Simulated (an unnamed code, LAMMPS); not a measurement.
# A ladder of settings on ionic liquid EMIM+ methanesulfonate with Li salt at 450 K (144 atoms), part 3 of 4

One fixed geometry of ionic liquid EMIM+ methanesulfonate with Li salt at 450 K (144 atoms) is solved on a ladder of settings. A setting counts as converged where the r.m.s. difference of forces stays under 1 % of the r.m.s. force.

unnamed code; Kohn-Sham DFT, PBE+D4, PAW (set soft_2), plane waves.

The cell: 36 C, 10 N, 73 H, 6 S, 18 O and 1 Li. The network of contacts between molecules at the start is that of the classical potential that made the cell. The density was typed from a rule of thumb and may lie off the real one at this temperature. Only the Γ point is sampled in the main run, in a cell whose shortest periodic width is 11 Å.

So far. Step 5 (Norm-conserving potentials (1240 eV)): Forces differ from the reference by 10 meV/Å r.m.s., 0.92 % of their size. It took 57 s and 13 cycles; the reference's time can't be set against it, since the two runs asked for unlike analyses. Step 6 (Functional PBEsol+D4): Forces differ from the reference by 137 meV/Å r.m.s., 12 % of their size; the pressure by -0.73 GPa and the gap by +0.033 eV.

## 7. K-mesh 2×2×2

A denser mesh tests the sampling of the Brillouin zone.

This step: Kohn-Sham DFT, PBE+D4, PAW (set soft_2), plane waves (unnamed code).

The input, input.yaml:

```yaml
crystal:
  lattice:
    - [11.44905, 0.0, 0.0]
    - [0.0, 11.44905, 0.0]
    - [0.0, 0.0, 11.44905]
  atoms:
    [... the 144 atom lines of step 3 ...]
kpoints:
  mp_grid: { grid: [2, 2, 2] }
hamiltonian:
  xc: pbe
  dispersion: d4
scf:
  occupations: { method: fermi_dirac, width: 0.05 }
output:
  forces: true
  stress: true
  populations: true
  dos:
    method: { smearing: { sigma: 0.15 } }
    de: 0.1
    projected: { site_lists: { C: [C], H: [H], Li: [Li], "N": ["N"], O: [O] } }
  eigenvalues: true
```

Launch:

```
dft run input.yaml --threads 8 --pin off --max-ram 15872MiB --backend cpu --events-out ev --progress --plain --runs-dir out
```

Numbers of over 12 decimals in the logs are rounded to 6 here.

The log of the run:

```text
[...]
Crystal: 144 atoms, lattice volume = 1500.750 Å³
Basis set: ecut = 420 eV, 29423 PW (Γ), exchange–correlation on 160×160×160 points (8 copies of the dense FFT grid, shifted against one another)
Bands: 351, of which v1, the nominal top of the filled ones, is band 207 counted from 1 (206 counted from 0)
Symmetry: 1 space group operations
[...]
k-points: 8
[...]
SCF iter   1: F=—  HF=-29868.428287 eV  |F-HF|=—  |Δ(HF+E_count)|=         —  Δρ=6.41e-3  dr2=8.40e-1  ethr=1.77e-3  ⟨swp⟩=5.0  Hψ=12086  notcnv=0  defer=969
[...]
SCF iter   9: F=—  HF=-29868.175467 eV  |F-HF|=—  |Δ(HF+E_count)|=   1.18e-6  Δρ=5.26e-6  dr2=4.38e-7  ethr=5.97e-10  ⟨swp⟩=2.0  Hψ=3342  notcnv=0  defer=1074
SCF iter  10: F=-29868.175467 eV  HF=-29868.175467 eV  |F-HF|=1.81e-8  |Δ(HF+E_count)|=   1.45e-7  Δρ=1.99e-6  dr2=6.89e-8  ethr=2.42e-11  ⟨swp⟩=15.9  Hψ=19192  notcnv=0
SCF 1 converged in 10 iterations: F = -29868.175467 eV  dr2 = 6.89e-8
[...]
SCF converged after 10 iterations
Free energy (F): -29868.175467 eV
[...]
Internal energy: -29868.175467 eV  (E = F + TS)
E sigma→0 (E₀):  -29868.175467 eV
Fermi energy:    2.029096 eV
[...]
Σ components = -29868.175467   (vs F -29868.175467, Δ=0.00e0)
--- Forces (eV/Å), atoms counted from 1 ---
  atom   1  C      1.31861358    -1.27803100    -0.82051534
  atom   2  C      0.86565775     0.61032066    -1.24786109
  atom   3  N      0.89595991     0.39453134     1.29587795
  atom   4  C     -1.40665682    -1.21653096    -0.17101269
[...]
atom 144  Li    -0.02692092    -0.28646682     0.30532450
  max |Σ_I F_I| component: 1.44e-4 eV/Å
--- Stress (GPa, compression-positive) ---
        3.696753       0.390736      -0.603534
        0.390736       3.597408       0.247435
       -0.603534       0.247436       2.513728
  P = ⅓ Tr σ = 3.2693 GPa (32.693 kbar)
--- Band table (eV; the first three rows and the last of 8) ---
[...]
--- Löwdin populations: 144 sites ---
  site symbol       q [e]
     0      C      4.4466
     1      C      4.1669
     2      N      4.9557
[...]
143     Li      2.2496
  spilling = 0.017363 (of n_electrons = 414.000000)
```

Wall time 1.8 min (8 threads of Arm Neoverse V1, shared host); peak memory 12 GiB.

The program notes that it cut back its work space to fit the memory limit.

Forces differ from the reference by 1.3 meV/Å r.m.s., 0.11 % of their size, well within a tolerance of 1 %; the energy by +0.12 meV/atom and the gap by -0.007 eV. It took 1.8 min and 10 cycles; the reference's time can't be set against it, since the two runs asked for unlike analyses.

## 8. Functional LDA (no dispersion)

LDA has no gradient correction and tends to overbind. Besides, the dispersion term is dropped.

This step: Kohn-Sham DFT, LDA, PAW (set soft_2), plane waves (unnamed code).

input.yaml, the sections that differ from step 7:

```yaml
kpoints:
  mp_grid: { grid: [1, 1, 1] }
hamiltonian:
  xc: lda
output:
  forces: true
  stress: true
  populations: true
  dos:
    method: { smearing: { sigma: 0.1 } }
    de: 0.1
    projected: { site_lists: { C: [C], H: [H], Li: [Li], "N": ["N"], O: [O] } }
  eigenvalues: true
# crystal, scf: as in step 7
```

The log of the run:

```text
[...]
Crystal: 144 atoms, lattice volume = 1500.750 Å³
Basis set: ecut = 420 eV, 29423 PW (Γ)
Bands: 351, of which v1, the nominal top of the filled ones, is band 207 counted from 1 (206 counted from 0)
Symmetry: 1 space group operations
[...]
k-points: 1
[...]
SCF iter   1: F=—  HF=-29033.672203 eV  |F-HF|=—  |Δ(HF+E_count)|=         —  Δρ=1.07e-2  dr2=1.39e0  ethr=1.77e-3  ⟨swp⟩=5.0  Hψ=1514  notcnv=0  defer=121
[...]
SCF iter  10: F=—  HF=-29033.143310 eV  |F-HF|=—  |Δ(HF+E_count)|=   3.90e-7  Δρ=2.39e-6  dr2=1.14e-7  ethr=2.35e-10  ⟨swp⟩=2.0  Hψ=412  notcnv=0  defer=136
SCF iter  11: F=-29033.143310 eV  HF=-29033.143310 eV  |F-HF|=1.18e-8  |Δ(HF+E_count)|=   7.68e-8  Δρ=1.00e-6  dr2=1.90e-8  ethr=2.42e-11  ⟨swp⟩=16.0  Hψ=2336  notcnv=0
SCF 1 converged in 11 iterations: F = -29033.143310 eV  dr2 = 1.90e-8
[...]
SCF converged after 11 iterations
Free energy (F): -29033.143310 eV
[...]
Internal energy: -29033.143310 eV  (E = F + TS)
E sigma→0 (E₀):  -29033.143310 eV
Fermi energy:    1.721503 eV
[...]
Σ components = -29033.143310   (vs F -29033.143310, Δ=0.00e0)
--- Forces (eV/Å), atoms counted from 1 ---
  atom   1  C      1.69984319    -1.55323085    -0.49869411
  atom   2  C      0.72468947     0.17032309    -1.85143922
  atom   3  N      1.00753027     0.27096400     1.34504712
  atom   4  C     -1.97138356    -1.52449608     0.33303374
[...]
atom 144  Li    -0.03804057    -0.27758624     0.27293247
  max |Σ_I F_I| component: 1.80e-4 eV/Å
--- Stress (GPa, compression-positive) ---
        1.264469       0.556772      -0.419349
        0.556772       1.261554       0.375263
       -0.419349       0.375263       0.083605
  P = ⅓ Tr σ = 0.8699 GPa (8.699 kbar)
--- Band table (eV) ---
[...]
--- Löwdin populations: 144 sites ---
  site symbol       q [e]
     0      C      4.4796
     1      C      4.1929
     2      N      4.9469
[...]
143     Li      2.2646
  spilling = 0.016483 (of n_electrons = 414.000000)
```

Elapsed: 12 s, on 8 threads; peak memory 1.8 GiB; 86 s of CPU time.

Keys that differ from the reference: hamiltonian.dispersion removed and hamiltonian.xc = "lda".

Forces differ from the reference by 284 meV/Å r.m.s., 25 % of their size; the pressure by -2.4 GPa and the gap by +0.060 eV.

## 9. Dispersion D3(BJ)

One dispersion term is swapped for another; the reference holds D4. Such a term doesn't depend on the density, so the levels stay.

This step: Kohn-Sham DFT, PBE+D3(BJ), PAW (set soft_2), plane waves (unnamed code).

input.yaml: that of step 8 with these lines changed.

```diff
@@ -10,3 +10,4 @@
 hamiltonian:
-  xc: lda
+  xc: pbe
+  dispersion: d3bj
 scf:
@@ -18,3 +19,3 @@
   dos:
-    method: { smearing: { sigma: 0.1 } }
+    method: { smearing: { sigma: 0.15 } }
     de: 0.1
```

The log of the run:

```text
[...]
Crystal: 144 atoms, lattice volume = 1500.750 Å³
Basis set: ecut = 420 eV, 29423 PW (Γ), exchange–correlation on 160×160×160 points (8 copies of the dense FFT grid, shifted against one another)
Bands: 351, of which v1, the nominal top of the filled ones, is band 207 counted from 1 (206 counted from 0)
Symmetry: 1 space group operations
[...]
k-points: 1
[...]
SCF iter   1: F=—  HF=-29868.752070 eV  |F-HF|=—  |Δ(HF+E_count)|=         —  Δρ=6.42e-3  dr2=8.40e-1  ethr=1.77e-3  ⟨swp⟩=5.0  Hψ=1510  notcnv=0  defer=121
[...]
SCF iter   9: F=—  HF=-29868.499490 eV  |F-HF|=—  |Δ(HF+E_count)|=   1.17e-6  Δρ=5.19e-6  dr2=4.28e-7  ethr=5.94e-10  ⟨swp⟩=2.0  Hψ=416  notcnv=0  defer=136
SCF iter  10: F=-29868.499490 eV  HF=-29868.499490 eV  |F-HF|=1.75e-8  |Δ(HF+E_count)|=   1.49e-7  Δρ=1.97e-6  dr2=6.78e-8  ethr=2.42e-11  ⟨swp⟩=15.0  Hψ=2453  notcnv=0
SCF 1 converged in 10 iterations: F = -29868.499490 eV  dr2 = 6.78e-8
[...]
SCF converged after 10 iterations
Free energy (F): -29868.499490 eV
[...]
Internal energy: -29868.499490 eV  (E = F + TS)
E sigma→0 (E₀):  -29868.499490 eV
Fermi energy:    2.028415 eV
[...]
Σ components = -29868.499490   (vs F -29868.499490, Δ=0.00e0)
--- Forces (eV/Å), atoms counted from 1 ---
  atom   1  C      1.31823900    -1.27077735    -0.82150713
  atom   2  C      0.86289075     0.63824348    -1.24575254
  atom   3  N      0.88470809     0.42317168     1.31152094
  atom   4  C     -1.34559508    -1.17046764    -0.23048892
[...]
atom 144  Li    -0.02362292    -0.28850113     0.30944322
  max |Σ_I F_I| component: 1.41e-4 eV/Å
--- Stress (GPa, compression-positive) ---
        3.730594       0.384356      -0.583001
        0.384356       3.599830       0.234746
       -0.583001       0.234747       2.583825
  P = ⅓ Tr σ = 3.3047 GPa (33.047 kbar)
--- Band table (eV) ---
[...]
--- Löwdin populations: 144 sites ---
  site symbol       q [e]
     0      C      4.4466
     1      C      4.1670
     2      N      4.9557
[...]
143     Li      2.2493
  spilling = 0.017364 (of n_electrons = 414.000000)
```

Elapsed: 12 s, on 8 threads; peak memory 1.9 GiB.

Forces differ from the reference by 25 meV/Å r.m.s., 2.2 % of their size; the pressure by +0.036 GPa.

## 10. A run with a doubtful setting

A doubtful change is made on purpose, to see how the program answers.

This step: Kohn-Sham DFT, PBE+D4, PAW (set soft_2), localised support functions (medium) (unnamed code).

input.yaml, the sections that differ from step 9:

```yaml
hamiltonian:
  xc: pbe
  dispersion: d4
scf:
  occupations: { method: fermi_dirac, width: 0.05 }
  eigensolver: { kind: { support_functions: { accuracy: medium, radius: 1.5 } } }
  max_iter: 60
output:
  forces: true
# crystal, kpoints: as in step 9
```

The log of the run:

```text
Warning: scf.eigensolver.kind.support_functions: disabling space-group detection — the functions' gradient is summed over unrotated k-points, so no spatial operation reduces the k-mesh or symmetrises the density; time reversal is kept, so that k and −k are solved as one point where they differ and the mesh holds both, and exact exchange and, on two spinor components, a DFT+U term hold to it where the run has them: [...]
Warning: basis.ecutwfc = 464 eV, auto-derived: no grid that the accuracy of the support functions lays serves the files at the lower one that their records recommend; a deck with other species or settings can derive another value
settings of this run that can trade accuracy for cost: scf.eigensolver.kind.support_functions [...]
Engine: dft, aarch64-unknown-linux-gnu
Pseudopotentials: kind: paw
Pseudopotential: C, paw, valence charge 4, recommended cutoff 420 eV (normal), C.paw
Pseudopotential: N, paw, valence charge 5, recommended cutoff 420 eV (normal), N.paw
Pseudopotential: H, paw, valence charge 1, recommended cutoff 420 eV (normal), H.paw
Pseudopotential: S, paw, valence charge 6, recommended cutoff 420 eV (normal), S.paw
Pseudopotential: O, paw, valence charge 6, recommended cutoff 420 eV (normal), O.paw
Pseudopotential: Li, paw, valence charge 3, recommended cutoff 420 eV (normal), Li.paw
[... 5 lines on functional and potentials left out ...]
Error: SCF: the radius of support functions is under 3.26 Å, the least for these sites at the functions' level (scf.eigensolver.kind.support_functions.accuracy). Use scf.eigensolver.kind: auto, or type scf.eigensolver.kind.support_functions.radius at least as long, [...]
```

Wall time 6.4 s (8 threads); peak memory 0.41 GiB.

The program refuses radii under 3.26 Å for these atoms at this level.

## 11. Other settings

Changed here: scf.initial_density.chi_scale = 0.0 and scf.lower_state_search = "light".

This step: Kohn-Sham DFT, PBE+D4, PAW (set soft_2), plane waves (unnamed code).

input.yaml, the sections that differ from step 10:

```yaml
scf:
  occupations: { method: fermi_dirac, width: 0.05 }
  lower_state_search: light
  initial_density: { chi_scale: 0.0 }
output:
  forces: true
  stress: true
  populations: true
  dos:
    method: { smearing: { sigma: 0.15 } }
    de: 0.1
    projected: { site_lists: { C: [C], H: [H], Li: [Li], "N": ["N"], O: [O] } }
  eigenvalues: true
# crystal, kpoints, hamiltonian: as in step 10
```

The log of the run:

```text
[...]
Crystal: 144 atoms, lattice volume = 1500.750 Å³
Basis set: ecut = 420 eV, 29423 PW (Γ), exchange–correlation on 160×160×160 points (8 copies of the dense FFT grid, shifted against one another)
Bands: 351, of which v1, the nominal top of the filled ones, is band 207 counted from 1 (206 counted from 0)
Symmetry: 1 space group operations
[...]
k-points: 1
[...]
SCF iter   1: F=—  HF=-29945.887135 eV  |F-HF|=—  |Δ(HF+E_count)|=         —  Δρ=1.28e-1  dr2=2.38e2  ethr=3.10e-3  ⟨swp⟩=5.0  Hψ=1515  notcnv=0  defer=106
[...]
SCF iter  11: F=—  HF=-29868.192665 eV  |F-HF|=—  |Δ(HF+E_count)|=   9.49e-7  Δρ=6.26e-6  dr2=5.82e-7  ethr=9.11e-10  ⟨swp⟩=2.0  Hψ=420  notcnv=0  defer=136
SCF iter  12: F=-29868.192665 eV  HF=-29868.192665 eV  |F-HF|=6.95e-9  |Δ(HF+E_count)|=   1.69e-7  Δρ=2.66e-6  dr2=9.83e-8  ethr=2.42e-11  ⟨swp⟩=17.0  Hψ=2623  notcnv=0
SCF 1 converged in 12 iterations: F = -29868.192665 eV  dr2 = 9.83e-8
[...]
SCF converged after 12 iterations
Free energy (F): -29868.192665 eV
[...]
Internal energy: -29868.192665 eV  (E = F + TS)
E sigma→0 (E₀):  -29868.192665 eV
Fermi energy:    2.028399 eV
[...]
Σ components = -29868.192665   (vs F -29868.192665, Δ=0.00e0)
--- Forces (eV/Å), atoms counted from 1 ---
  atom   1  C      1.31812628    -1.27681510    -0.81848483
  atom   2  C      0.86395697     0.61034302    -1.24833845
  atom   3  N      0.89782773     0.39358549     1.29640034
  atom   4  C     -1.40661439    -1.21366369    -0.16953271
[...]
atom 144  Li    -0.02669956    -0.28898326     0.30553488
  max |Σ_I F_I| component: 5.99e-5 eV/Å
--- Stress (GPa, compression-positive) ---
        3.692976       0.391340      -0.601653
        0.391340       3.599506       0.247365
       -0.601653       0.247366       2.514564
  P = ⅓ Tr σ = 3.2690 GPa (32.690 kbar)
--- Band table (eV) ---
[...]
--- Löwdin populations: 144 sites ---
  site symbol       q [e]
     0      C      4.4466
     1      C      4.1670
     2      N      4.9557
[...]
143     Li      2.2493
  spilling = 0.017364 (of n_electrons = 414.000000)
```

Run time: 15 s. Hardware: 8 threads; peak memory 1.9 GiB; 1.8 min of CPU time.

Forces differ from the reference by 0.017 meV/Å r.m.s., 0.0015 % of their size, well within a tolerance of 1 %.

## 12. The ladder side by side

Differences are against the plane-wave reference (Kohn-Sham DFT, PBE+D4, PAW (set soft_2), plane waves), whose r.m.s. force component is 1.12 eV/Å. Energies are set beside the reference only for runs with its functional, potentials and electron count. Times are for 8 threads of Arm Neoverse V1, shared host. The reference's time includes grids, which some other runs skip.

```csv
run,"Δ force, r.m.s. (meV/Å)",share of r.m.s. force (%),Δ energy (meV/atom),Δ pressure (GPa),Δ gap (eV),cycles,time,host memory (GiB)
reference,-,-,-,-,-,10,15 s,1.9
"charge -1 (smearing 0.025 eV, spin polarised)",167,14.9,-,-,-,34,42 s,3.1
norm-conserving potentials (1240 eV),10.3,0.921,-,2.0e-4,-0.0024,13,57 s,6.7
functional PBEsol+D4,137,12.2,-,-0.728,0.0331,10,14 s,1.9
k-mesh 2×2×2,1.28,0.114,0.119,3.0e-4,-0.007,10,1.8 min,12
functional LDA (no dispersion),284,25.4,-,-2.40,0.0601,11,12 s,1.8
dispersion D3(BJ),25.1,2.24,-,0.0357,0,10,12 s,1.9
scf.initial_density.chi_scale = 0.0 and scf.lower_state_search = "light",0.017,0.0015,0,0,0,12,15 s,1.9
```

[end of part 3 of 4]

[Logs are printed without paths, hosts, clocks, repeated set-up lines and the standing remarks that a program may print on its own settings, such as how far it seeks lower states.]

[Hosts, paths, dates, database ids (printed as entryN), source tags and the programs' standing remarks are cut or masked in the printed files.]
